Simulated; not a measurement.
**What other settings do to the phonons of SiHg2 (model cell, started as cuprite)**

Which inputs matter for the phonons of SiHg2 (model cell, started as cuprite), and which break the run?

Method: DFT LDA, scalar-relativistic, plane waves, PAW.

This is a report of a sequence of runs, with most program output left out.

The structure was built from a prototype and need not be the compound's stable phase.

In doubt: the program warns that the response may not be converged on this k-mesh (steps 2, 4), which bears on the force constants and all frequencies.

## (1) The starting structure

The structure is cubic, space group Pn-3m (No. 224). The conventional cell has a = 5.596 Å, b = 5.596 Å, c = 5.596 Å, α = 90.00°, β = 90.00°, γ = 90.00°. Nearest to Si lie 4 Hg at 2.42 Å. Nearest to Hg lie 2 Si at 2.42 Å. Farther neighbours are not listed.

Coordinates:

```cif
data_structure
_symmetry_space_group_name_H-M 'P 1'
_symmetry_Int_Tables_number 1
_cell_length_a 5.5958
_cell_length_b 5.5958
_cell_length_c 5.5958
_cell_angle_alpha 90.000
_cell_angle_beta 90.000
_cell_angle_gamma 90.000
_cell_volume 175.22
loop_
_atom_site_label
_atom_site_type_symbol
_atom_site_fract_x
_atom_site_fract_y
_atom_site_fract_z
_atom_site_occupancy
Si1 Si 0.00000 0.00000 0.00000 1
Si2 Si 0.50000 0.50000 0.50000 1
Hg3 Hg 0.25000 0.25000 0.25000 1
Hg4 Hg 0.75000 0.75000 0.25000 1
Hg5 Hg 0.75000 0.25000 0.75000 1
Hg6 Hg 0.25000 0.75000 0.75000 1
```

## (2) Response at finite wavevector

The cell comes from relaxations at this level that are not shown. The mesh has a single point along some directions, so zone-edge points there are not solved. Linear response on a 1×1×1 q mesh gives force constants as far as a supercell of that size would.

Contents of input.yaml:

```yaml
crystal:
  lattice:
    - [5.5958002013, 0.0, 0.0]
    - [0.0, 5.5958002013, 0.0]
    - [0.0, 0.0, 5.5958002013]
  atoms:
    - { symbol: Si, position: [0.0, 0.0, 0.0] }
    - { symbol: Si, position: [0.5, 0.5, 0.5] }
    - { symbol: Hg, position: [0.25, 0.25, 0.25] }
    - { symbol: Hg, position: [0.75, 0.75, 0.25] }
    - { symbol: Hg, position: [0.75, 0.25, 0.75] }
    - { symbol: Hg, position: [0.25, 0.75, 0.75] }
kpoints:
  mp_grid: { grid: [6, 6, 6] }
hamiltonian:
  xc: lda
scf:
  occupations: { method: fixed }
output:
  eigenvalues: true
phonons:
  method: dfpt
  dielectric: true
  rigid_motions: translations
  raman: true
  qmesh: [1, 1, 1]
  temperatures: { t_max: 1000, t_step: 50 }
  qpath:
    path:
      - [[0.0, 0.0, 0.0], [0.0, 0.5, 0.0], [0.5, 0.5, 0.0], [0.0, 0.0, 0.0], [0.5, 0.5, 0.5], [0.0, 0.5, 0.0]]
      - [[0.5, 0.5, 0.5], [0.5, 0.5, 0.0]]
    npoints: 10
```

Run with:

```sh
> dft run input.yaml --threads 8 --pin off --max-ram 14336MiB --backend cpu --events-out ev --progress --plain --runs-dir out
```

Wall time 3.2 min (8 threads of Arm Neoverse V2, shared host); peak memory 2.9 GiB; 24 min of CPU time.

This step gave:

| Item | Value |
| --- | --- |
| gap on the k-mesh | 0.3456 eV |
| volume per atom | 29.20 Å³ |
| sum-rule residual before enforcement | 8.13e-5 eV/Å² |
| miss of the charge sum rule | 0.003715 e |
| estimated error of the dielectric tensor | 0.06955 |
| estimated error of the Born charges | 0.02354 e |
| point group | m-3m |
| highest optical mode at the zone centre (no LO-TO term) | 368.1 cm⁻¹ |
| lowest optical zone-centre mode | -6.46 cm⁻¹ |
| mean high-frequency dielectric constant | 14.34 |
| largest Born charge (third of the trace) | -0.7131 e |
| top of the zone-centre spectrum with the field | 369.8 cm⁻¹ |
| lowest mode on the q mesh (acoustic modes at Γ apart) | -6.46 cm⁻¹ |
| highest frequency at a solved wavevector (no LO-TO term at Γ) | 368.1 cm⁻¹ |

Frequencies (cm⁻¹) solved at each irreducible wavevector; negative means imaginary. Frequencies by wavevector, by row:

```tsv
q in reciprocal lattice units	star	mode 1	mode 2	mode 3	mode 4	mode 16	mode 17	mode 18
0 0 0	1	-6.5	-6.5	-6.5	0	368.1	368.1	368.1
```

Symmetry leaves 1 wavevectors to solve. The lowest mode among them, the acoustic zeros apart, lies at Γ and is slightly imaginary, 6.5i cm⁻¹, too near zero to call.

The log warns of the k mesh: “the force constants stand on the 6×6×6 k-mesh, whose period is 9.93 times the interband length at k = (0.0000, -0.5000, -0.5000), direct gap 1.478 eV, under 14: take them and everything formed from them as unconverged”.

## (3) Test: a typed displacement of 0.03 Å

The change under test: a typed displacement of 0.03 Å. A short step drowns in force noise and a long one picks up anharmonic terms. Against the base run the input also has finite displacements, to which this key belongs, in place of linear response, in the unit cell and no Raman tensors.

input.yaml, the sections that differ from step 2:

```yaml
phonons:
  method: fd
  dielectric: true
  rigid_motions: translations
  supercell: [1, 1, 1]
  amplitude: 0.03
# crystal, kpoints, hamiltonian, scf, output: as in step 2
```

Run time: 38 s. Hardware: 8 threads; peak memory 1.7 GiB.

Numbers from this step:

```
sum-rule residual before enforcement                    : 5.06e-4 eV/Å²
miss of the charge sum rule                             : 0.004844 e
estimated error of the dielectric tensor                : 0.06993
estimated error of the Born charges                     : 0.02379 e
highest optical mode at the zone centre (no LO-TO term) : 368.0 cm⁻¹
lowest optical zone-centre mode                         : -6.93 cm⁻¹
largest Born charge (third of the trace)                : -0.7101 e
top of the zone-centre spectrum with the field          : 369.7 cm⁻¹
```

Without the LO-TO term. Patterns of degenerate modes are one choice out of their space. The modes at Γ (shares of kinetic energy by element, %) (negative means imaginary):

```tsv
mode	frequency (cm⁻¹)	symmetry	Si %	Hg %
1	-6.9	T2u	0	100
2	-6.9	T2u	0	100
3	-6.9	T2u	0	100
4	0.0	acoustic	7	93
5	0.0	acoustic	7	93
6	0.0	acoustic	7	93
7	65.3	Eu	0	100
8	65.3	Eu	0	100
9	67.6	T1u	7	93
10	67.6	T1u	7	93
11	67.6	T1u	7	93
12	151.0	A2u	0	100
13	322.0	T2g	100	0
14	322.0	T2g	100	0
15	322.0	T2g	100	0
16	368.0	T1u	87	13
17	368.0	T1u	87	13
18	368.0	T1u	87	13
```

Displacements in mode 8 (65.3 cm⁻¹), the largest set to 1:
```
Si1  0.00  0.00  0.00
Si2  0.00  0.00  0.00
Hg3  0.35  0.65 -1.00
Hg4 -0.35 -0.65 -1.00
Hg5 -0.35  0.65  1.00
Hg6  0.35 -0.65  1.00
```

Displacements in mode 18 (368.0 cm⁻¹), the largest set to 1:
```
Si1  0.00  0.84  1.00
Si2  0.00  0.84  1.00
Hg3 -0.10 -0.11 -0.12
Hg4  0.01  0.00 -0.02
Hg5 -0.01  0.00 -0.02
Hg6  0.10 -0.11 -0.12
```

With finite displacements and a typed displacement of 0.03 Å in place of linear response, the modes at Γ move by up to 0.5 cm⁻¹.

## (4) Test: one atom moved

The change under test: one atom moved. Away from rest the second derivatives are not those of a minimum. Against the base run the input also has no Raman tensors, no q mesh and a cap on SCF iterations.

Edit input.yaml of step 3 so:

```diff
@@ -6,3 +6,3 @@
   atoms:
-    - { symbol: Si, position: [0.0, 0.0, 0.0] }
+    - { symbol: Si, position: [0.0142964361, 0.0, 0.0] }
     - { symbol: Si, position: [0.5, 0.5, 0.5] }
@@ -18,2 +18,3 @@
   occupations: { method: fixed }
+  max_iter: 60
 output:
@@ -21,6 +22,4 @@
 phonons:
-  method: fd
+  method: dfpt
   dielectric: true
   rigid_motions: translations
-  supercell: [1, 1, 1]
-  amplitude: 0.03
```

Run time: 3 min. Hardware: 8 threads; peak memory 3.8 GiB; 23 min of CPU time.

The run finished. A setting was moved off its sound value on purpose, so it serves as a test and not as the result.

The fault put into the input: an atom off its rest position.

## (5) Outcome

```yaml
highest_optical_mode_at_the_zone_centre_no_lo_to_term_base: 368 cm⁻¹
lowest_optical_zone_centre_mode_base: -6.5 cm⁻¹
highest_optical_mode_at_the_zone_centre_no_lo_to_term_a_typed_displacement_of_0p03_a: 368 cm⁻¹
lowest_optical_zone_centre_mode_a_typed_displacement_of_0p03_a: -6.9 cm⁻¹
```

**Reading.** With finite displacements and a typed displacement of 0.03 Å in place of linear response, the modes at Γ move by up to 0.5 cm⁻¹. With one atom moved the lowest optical mode at Γ goes from -6.5 to -13.3 cm⁻¹ and the highest from 368.1 to 395.1 cm⁻¹, and the result is not to be trusted. With the field response the log warns that the k mesh is coarse for the force constants too, so the frequencies may not be converged. The q mesh is too sparse to interpolate, so only the solved wavevectors are given. The program warns that the interpolation holds no quadrupole term, so branches close to Γ can be off in this crystal. Spin-orbit coupling is left out, which can matter for the heavy elements here. The starting cell was built on a prototype and not taken from a measurement, so the phase need not exist. These are harmonic frequencies at zero temperature: anharmonic shifts, linewidths and thermal expansion are left out.

[Logs are printed without paths, hosts, clocks, repeated set-up lines and the standing remarks that a program may print on its own settings, such as how far it seeks lower states.]

[Hosts, paths, dates, database ids (printed as entryN), source tags and the programs' standing remarks are cut or masked in the printed files.]
